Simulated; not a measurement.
## Simulated STM of Co monolayer on V(110), started ferromagnetic

What would an STM show on Co monolayer on V(110), started ferromagnetic at several biases?

Program: an electronic-structure code. Level of theory: plane-wave DFT, PBE, built-in PAW, in the first sound run; inputs show where later runs differ. Results are calculated unless marked as measured.

Most raw output is cut from this account.

### Step 1. Set-up

The cell holds 10 atoms: 8 V and 2 Co. Its edges and angles: a = 4.271 Å, b = 3.020 Å, c = 25.316 Å, α = 90.0°, β = 90.0°, γ = 90.0°. Vacuum lies along c.

### Step 2. Relaxing the slab

The structure is relaxed first, because levels and dipoles at a surface follow the positions of the outer atoms.

input.yaml reads:

```yaml
crystal:
  lattice:
    - [4.2709249584, 0.0, 0.0]
    - [0.0, 3.02, 0.0]
    - [0.0, 0.0, 25.3157421248]
  atoms:
    - { symbol: V, position: [0.0, 0.0, 0.3357594637] }
    - { symbol: V, position: [0.5, 0.5, 0.3357594637] }
    - { symbol: V, position: [0.0, 0.5, 0.4201126093] }
    - { symbol: V, position: [0.5, 0.0, 0.4201126093] }
    - { symbol: V, position: [0.0, 0.0, 0.5044657548] }
    - { symbol: V, position: [0.5, 0.5, 0.5044657548] }
    - { symbol: V, position: [0.0, 0.5, 0.5888189003] }
    - { symbol: V, position: [0.5, 0.0, 0.5888189003] }
    - { symbol: Co, position: [0.0, 0.0, 0.6642405363], spin: 3.0 }
    - { symbol: Co, position: [0.5, 0.5, 0.6642405363], spin: 3.0 }
magnetization:
  spin_polarized: true
kpoints:
  mp_grid: { grid: [7, 9, 1] }
hamiltonian:
  xc: pbe
scf:
  occupations: { method: fermi_dirac, width: 0.1 }
  convergence: { dr2_threshold: 1.0e-08 }
efield:
  axis: 3
  dipole_correction: true
  ramp_position: 0.97
  ramp_width: 0.06
relax:
  f_tol: 0.015
  max_steps: 90
  constraints: [{ sites: [0, 1, 2, 3] }]
output:
  write_potential: true
  write_density: true
  volumetric_format: npy
```

Started as:

```bash
$ dft run input.yaml --threads 4 --pin off --max-ram 6144MiB --backend cpu --events-out ev --progress --plain --runs-dir out
```

Run time: 89 s. Hardware: 4 threads of Intel Xeon Platinum 8559C (Emerald Rapids), shared host; peak memory 1.5 GiB; 5.8 min of CPU time.

Step by step:

```csv
step,energy less that of the first step (eV),largest force component (eV/Å)
1,0.0000,0.4554
2,-0.0477,0.2568
3,-0.0620,0.0150
```

The run keeps the 8 symmetry operations that it works with, so distortions that break them were not tested.

The atoms that moved most (Å):

```
atom     dx     dy      dz  length
Co10  0.000  0.000  -0.178   0.178
 Co9  0.000  0.000  -0.178   0.178
  V7  0.000  0.000  -0.089   0.089
  V8  0.000  0.000  -0.089   0.089
  V5  0.000  0.000  -0.064   0.064
  V6  0.000  0.000  -0.064   0.064
```

This step gave:

| Property | Result |
| --- | --- |
| energy at zero smearing | -33548.0265 eV |
| total moment | 2.685 μB |
| work function, upper face | 4.232 eV |
| work function, lower face | 4.794 eV |
| dipole along the normal | 0.04008 e·Å |
| step between the vacuum levels | -0.5622 eV |

Site moment by atom:

| atom | site moment (μB) |
| --- | --- |
| V1 | -0.01 |
| V2 | -0.01 |
| V3 | 0.02 |
| V4 | 0.02 |
| V5 | 0.00 |
| V6 | 0.00 |
| V7 | 0.04 |
| V8 | 0.04 |
| Co9 | 1.35 |
| Co10 | 1.35 |

The relaxation took 3 steps and lowered the energy by 0.062 eV; the largest force on the free atoms ends at 0.015 eV/Å.

The work function of the upper face is 4.23 eV.

### Step 3. Images and spectra

This step: plane-wave DFT, PBE, built-in PAW; Tersoff-Hamann images.

In the Tersoff-Hamann model the current follows the density of the states between the Fermi level and the bias, at the tip's place. That density is a faint tail, so the mesh is dense, empty bands are added and converged tightly, and narrow windows give the spectrum.

input.yaml reads:

```yaml
crystal:
  lattice:
    - [4.2709249584, 0.0, 0.0]
    - [0.0, 3.02, 0.0]
    - [0.0, 0.0, 25.3157421248]
  atoms:
    - { symbol: V, position: [0.0, 0.0, 0.3357594637] }
    - { symbol: V, position: [0.5, 0.5, 0.3357594637] }
    - { symbol: V, position: [0.0, 0.5, 0.4201126093] }
    - { symbol: V, position: [0.5, 0.0, 0.4201126093] }
    - { symbol: V, position: [0.0, 0.0, 0.5019321142] }
    - { symbol: V, position: [0.5, 0.5, 0.5019321142] }
    - { symbol: V, position: [0.0, 0.5, 0.5853037899] }
    - { symbol: V, position: [0.5, 0.0, 0.5853037899] }
    - { symbol: Co, position: [0.0, 0.0, 0.6571907799], spin: 3.0 }
    - { symbol: Co, position: [0.5, 0.5, 0.6571907799], spin: 3.0 }
magnetization:
  spin_polarized: true
kpoints:
  mp_grid: { grid: [14, 20, 1] }
hamiltonian:
  xc: pbe
scf:
  occupations: { method: fermi_dirac, width: 0.05 }
  convergence: { dr2_threshold: 1.0e-09 }
  n_extra_bands: 22
efield:
  axis: 3
  dipole_correction: true
  ramp_position: 0.97
  ramp_width: 0.06
output:
  band_densities:
    - { e_range: [-0.2, 0] }
    - { e_range: [-0.7, 0] }
    - { e_range: [-1.5, 0] }
    - { e_range: [0, 0.2] }
    - { e_range: [0, 0.7] }
    - { e_range: [0, 1.5] }
    - { e_range: [-2.0, -1.8] }
    - { e_range: [-1.8, -1.6] }
    - { e_range: [-1.6, -1.4] }
    - { e_range: [-1.4, -1.2] }
    - { e_range: [-1.2, -1.0] }
    - { e_range: [-1.0, -0.8] }
    - { e_range: [-0.8, -0.6] }
    - { e_range: [-0.6, -0.4] }
    - { e_range: [-0.4, -0.2] }
    - { e_range: [0.2, 0.4] }
    - { e_range: [0.4, 0.6] }
    - { e_range: [0.6, 0.8] }
    - { e_range: [0.8, 1.0] }
    - { e_range: [1.0, 1.2] }
    - { e_range: [1.2, 1.4] }
    - { e_range: [1.4, 1.6] }
    - { e_range: [1.6, 1.8] }
    - { e_range: [1.8, 2.0] }
  band_residual_tolerance: 0.0001
  dos: { projected: true, e_range: [-5, 4] }
  write_potential: true
  write_density: true
  volumetric_format: npy
```

The job ended after 3.8 min (4 threads; peak memory 4.9 GiB).

Numbers from this step:

| Item | Value |
| --- | --- |
| energy at zero smearing | -33548.0421 eV |
| total moment | 2.785 μB |
| work function, upper face | 4.195 eV |
| work function, lower face | 4.824 eV |
| dipole along the normal | 0.04483 e·Å |
| decay constant at -0.2 V | 1.118 Å⁻¹ |
| decay constant at -0.7 V | 1.160 Å⁻¹ |
| decay constant at -1.5 V | 1.184 Å⁻¹ |
| decay constant at +0.2 V | 1.080 Å⁻¹ |
| decay constant at +0.7 V | 1.050 Å⁻¹ |
| decay constant at +1.5 V | 0.9601 Å⁻¹ |
| step between the vacuum levels | -0.6289 eV |

Tip height over the top atom over a1 and a2. Constant current at the density 3.371e-05 e/Å^3, sample bias +0.2 V.

Ten even steps from '0' (3.482 Å) to '9' (3.515 Å):
```
999987665432100000123456678999
999887665432110001123456678899
888877665433221112233456677888
777766665443332223334456666777
666666655544443334444555666666
555555555555555555555555555555
334444555666666666666655544443
223334456666777777766665443332
112233456677888888877665433221
001123456678899999887665432110
000123456678999999987665432100
000123456678999999987665432100
000123456678999999987665432100
001123456678899999887665432110
112233456677888888877665433221
223334456666777777766665443332
334444555666666666666655544443
555555555555555555555555555555
666666655544443334444555666666
777766665443332223334456666777
888877665433221112233456677888
999887665432110001123456678899
999987665432100000123456678999
999987665432100000123456678999
```
Columns: a1 from 0 to 0.967; rows upwards: a2 from 0 to 0.958.

Tip height over the top atom over a1 and a2. Constant current at the density 2.987e-05 e/Å^3, sample bias +0.2 V, tip polarisation 0.4 along the up spin.

Ten even steps from '0' (3.488 Å) to '9' (3.510 Å):
```
999987765432100000123456778999
999887665432110001123456678899
888877655433211111233455677888
777776655543332223334555667777
666666555554444444445555566666
555555555555555555555555555555
444445555566666666666555554444
223334555667777777776655543332
111233455677888888877655433211
001123456678899999887665432110
000123456778999999987765432100
000123456788999999988765432100
000123456778999999987765432100
001123456678899999887665432110
111233455677888888877655433211
223334555667777777776655543332
444445555566666666666555554444
555555555555555555555555555555
666666555554444444445555566666
777776655543332223334555667777
888877655433211111233455677888
999887665432110001123456678899
999987765432100000123456778999
999988765432100000123456788999
```
Columns: a1 from 0 to 0.967; rows upwards: a2 from 0 to 0.958.

Tip height over the top atom over a1 and a2. Constant current at the density 6.645e-04 e/Å^3, sample bias +1.5 V.

Ten even steps from '_' (3.489 Å) to '@' (3.512 Å):
```
@@@@@@%%##**++==----::..______________..::----==++**##%%@@@@
@@@@@@%%##**++==----::......______......::----==++**##%%@@@@
%%%%%%##****++==------::::..........::::------==++****##%%%%
######****++++==------------::::::------------==++++****####
********++++======--------------------------======++++******
++++++====================++++++++++====================++++
--------------======++++**************++++======------------
::::------------==++++****##########****++++==------------::
......::::------==++****##%%%%%%%%%%##****++==------::::....
____......::----==++**##%%@@@@@@@@@@%%##**++==----::......__
________..::----==++**##%%@@@@@@@@@@%%##**++==----::..______
________..::----==++**##%%@@@@@@@@@@%%##**++==----::..______
________..::----==++**##%%@@@@@@@@@@%%##**++==----::..______
____......::----==++**##%%@@@@@@@@@@%%##**++==----::......__
......::::------==++****##%%%%%%%%%%##****++==------::::....
::::------------==++++****##########****++++==------------::
--------------======++++**************++++======------------
++++++====================++++++++++====================++++
********++++======--------------------------======++++******
######****++++==------------::::::------------==++++****####
%%%%%%##****++==------::::..........::::------==++****##%%%%
@@@@@@%%##**++==----::......______......::----==++**##%%@@@@
@@@@@@%%##**++==----::..______________..::----==++**##%%@@@@
@@@@@@%%##**++==----::..______________..::----==++**##%%@@@@
```
Columns: a1 from 0 to 0.967; rows upwards: a2 from 0 to 0.958.

Tip height over the top atom over a1 and a2. Constant current at the density 6.524e-04 e/Å^3, sample bias +1.5 V, tip polarisation 0.4 along the up spin.

Ten even steps from '_' (3.490 Å) to '@' (3.511 Å):
```
@@@@@@%%##**++==--::::..______________..::::--==++**##%%@@@@
@@@@%%%%##**++==----::......______......::----==++**##%%%%@@
%%%%%%##****++==----::::::..........::::::----==++****##%%%%
######****++++====------::::::::::::::------====++++****####
******++++++======--------------------------======++++++****
++++++====================++++++++++====================++++
--------------======++++++**********++++++======------------
::::::::------====++++****##########****++++====------::::::
......::::::----==++****##%%%%%%%%%%##****++==----::::::....
____......::----==++**##%%%%@@@@@@%%%%##**++==----::......__
________..::::--==++**##%%@@@@@@@@@@%%##**++==--::::..______
________..::::--==++**##%%@@@@@@@@@@%%##**++==--::::..______
________..::::--==++**##%%@@@@@@@@@@%%##**++==--::::..______
____......::----==++**##%%%%@@@@@@%%%%##**++==----::......__
......::::::----==++****##%%%%%%%%%%##****++==----::::::....
::::::::------====++++****##########****++++====------::::::
--------------======++++++**********++++++======------------
++++++====================++++++++++====================++++
******++++++======--------------------------======++++++****
######****++++====------::::::::::::::------====++++****####
%%%%%%##****++==----::::::..........::::::----==++****##%%%%
@@@@%%%%##**++==----::......______......::----==++**##%%%%@@
@@@@@@%%##**++==--::::..______________..::::--==++**##%%@@@@
@@@@@@%%##**++==--::::..______________..::::--==++**##%%@@@@
```
Columns: a1 from 0 to 0.967; rows upwards: a2 from 0 to 0.958.

Density over a1 and a2. Constant height 3.5 Å over the top atom, sample bias +0.2 V.

Ten even steps from '_' (3.25 × 1e-5 e/Å³) to '@' (3.48 × 1e-5 e/Å³):
```
@@@@@@@@%%##****++==--::..__________..::--==++****##%%@@@@@@
@@@@@@%%%%##**++++==--::....______....::--==++++**##%%%%@@@@
%%%%%%######**++++==----::..........::----==++++**######%%%%
########******++++====----::::::::::----====++++******######
************++++++++======----------======++++++++**********
==++++++++++++++++++++++++++++==++++++++++++++++++++++++++++
------======++++++++**********************++++++++======----
::::::----====++++******##############******++++====----::::
......::----==++++**######%%%%%%%%%%######**++++==----::....
____....::--==++++**##%%%%@@@@@@@@@@%%%%##**++++==--::....__
______..::--==++****##%%@@@@@@@@@@@@@@%%##****++==--::..____
______..::::==++****##%%@@@@@@@@@@@@@@%%##****++==::::..____
______..::--==++****##%%@@@@@@@@@@@@@@%%##****++==--::..____
____....::--==++++**##%%%%@@@@@@@@@@%%%%##**++++==--::....__
......::----==++++**######%%%%%%%%%%######**++++==----::....
::::::----====++++******##############******++++====----::::
------======++++++++**********************++++++++======----
==++++++++++++++++++++++++++++==++++++++++++++++++++++++++++
************++++++++======----------======++++++++**********
########******++++====----::::::::::----====++++******######
%%%%%%######**++++==----::..........::----==++++**######%%%%
@@@@@@%%%%##**++++==--::....______....::--==++++**##%%%%@@@@
@@@@@@@@%%##****++==--::..__________..::--==++****##%%@@@@@@
@@@@@@@@%%##****++==::::..__________..::::==++****##%%@@@@@@
```
Columns: a1 from 0 to 0.967; rows upwards: a2 from 0 to 0.958.

Table of local density of states 4 A over the top atom by energy, zero at the Fermi level; values in e/(Å³ eV):

| energy (eV) | mean over the cell | over the first top atom | over the second top atom | over Co (atom 9) | over V (atom 7) |
| --- | --- | --- | --- | --- | --- |
| -1.90 | 1.5e-5 | 1.5e-5 | 1.5e-5 | 1.5e-5 | 1.5e-5 |
| -1.70 | 1.5e-5 | 1.5e-5 | 1.5e-5 | 1.5e-5 | 1.5e-5 |
| -1.50 | 3.2e-5 | 3.2e-5 | 3.2e-5 | 3.2e-5 | 3.3e-5 |
| -1.30 | 2.1e-5 | 2.0e-5 | 2.0e-5 | 2.0e-5 | 2.1e-5 |
| -1.10 | 1.7e-5 | 1.6e-5 | 1.6e-5 | 1.6e-5 | 1.7e-5 |
| -0.90 | 3.0e-5 | 3.0e-5 | 3.0e-5 | 3.0e-5 | 3.0e-5 |
| -0.70 | 3.4e-5 | 3.4e-5 | 3.4e-5 | 3.4e-5 | 3.4e-5 |
| -0.50 | 1.7e-5 | 1.6e-5 | 1.6e-5 | 1.6e-5 | 1.7e-5 |
| -0.30 | 2.5e-5 | 2.5e-5 | 2.5e-5 | 2.5e-5 | 2.5e-5 |
| -0.10 | 2.6e-5 | 2.6e-5 | 2.6e-5 | 2.6e-5 | 2.5e-5 |
| 0.10 | 5.8e-5 | 5.9e-5 | 5.9e-5 | 5.9e-5 | 5.7e-5 |
| 0.30 | 1.5e-4 | 1.5e-4 | 1.5e-4 | 1.5e-4 | 1.5e-4 |
| 0.50 | 1.4e-4 | 1.5e-4 | 1.5e-4 | 1.5e-4 | 1.4e-4 |
| 0.70 | 1.6e-4 | 1.6e-4 | 1.6e-4 | 1.6e-4 | 1.6e-4 |
| 0.90 | 2.2e-4 | 2.3e-4 | 2.3e-4 | 2.3e-4 | 2.2e-4 |
| 1.10 | 2.8e-4 | 2.8e-4 | 2.8e-4 | 2.8e-4 | 2.8e-4 |
| 1.30 | 1.8e-4 | 1.9e-4 | 1.9e-4 | 1.9e-4 | 1.8e-4 |
| 1.50 | 1.6e-4 | 1.6e-4 | 1.6e-4 | 1.6e-4 | 1.6e-4 |
| 1.70 | 1.7e-4 | 1.7e-4 | 1.7e-4 | 1.7e-4 | 1.6e-4 |
| 1.90 | 2.3e-4 | 2.3e-4 | 2.3e-4 | 2.3e-4 | 2.3e-4 |

The spin polarisation of the vacuum states at 4 A by energy, zero at the Fermi level:

| energy (eV) | mean over the cell | over the first top atom | over the second top atom | over Co (atom 9) | over V (atom 7) |
| --- | --- | --- | --- | --- | --- |
| -1.90 | 0.701 | 0.717 | 0.717 | 0.717 | 0.681 |
| -1.70 | 0.368 | 0.378 | 0.378 | 0.378 | 0.356 |
| -1.50 | 0.0517 | 0.0928 | 0.0928 | 0.0928 | 0.0135 |
| -1.30 | -0.855 | -0.850 | -0.850 | -0.850 | -0.865 |
| -1.10 | -0.847 | -0.826 | -0.826 | -0.826 | -0.859 |
| -0.90 | -0.859 | -0.852 | -0.852 | -0.852 | -0.857 |
| -0.70 | -0.836 | -0.824 | -0.824 | -0.824 | -0.844 |
| -0.50 | -0.404 | -0.372 | -0.372 | -0.372 | -0.418 |
| -0.30 | -0.155 | -0.145 | -0.145 | -0.145 | -0.154 |
| -0.10 | -0.438 | -0.440 | -0.440 | -0.440 | -0.431 |
| 0.10 | -0.270 | -0.283 | -0.283 | -0.283 | -0.256 |
| 0.30 | 0.136 | 0.131 | 0.131 | 0.131 | 0.139 |
| 0.50 | 0.195 | 0.195 | 0.195 | 0.195 | 0.195 |
| 0.70 | -0.272 | -0.274 | -0.274 | -0.274 | -0.271 |
| 0.90 | -0.0310 | -0.0345 | -0.0345 | -0.0345 | -0.0282 |
| 1.10 | -0.127 | -0.129 | -0.129 | -0.129 | -0.124 |
| 1.30 | 0.0631 | 0.0556 | 0.0556 | 0.0556 | 0.0708 |
| 1.50 | -0.0214 | -0.0264 | -0.0264 | -0.0264 | -0.0148 |
| 1.70 | 0.0839 | 0.0825 | 0.0825 | 0.0825 | 0.0855 |
| 1.90 | 0.327 | 0.327 | 0.327 | 0.327 | 0.328 |

(Continued in part 2 of 2.)

[Logs are printed without paths, hosts, clocks, repeated set-up lines and the standing remarks that a program may print on its own settings, such as how far it seeks lower states.]

[Hosts, paths, dates, database ids (printed as entryN), source tags and the programs' standing remarks are cut or masked in the printed files.]
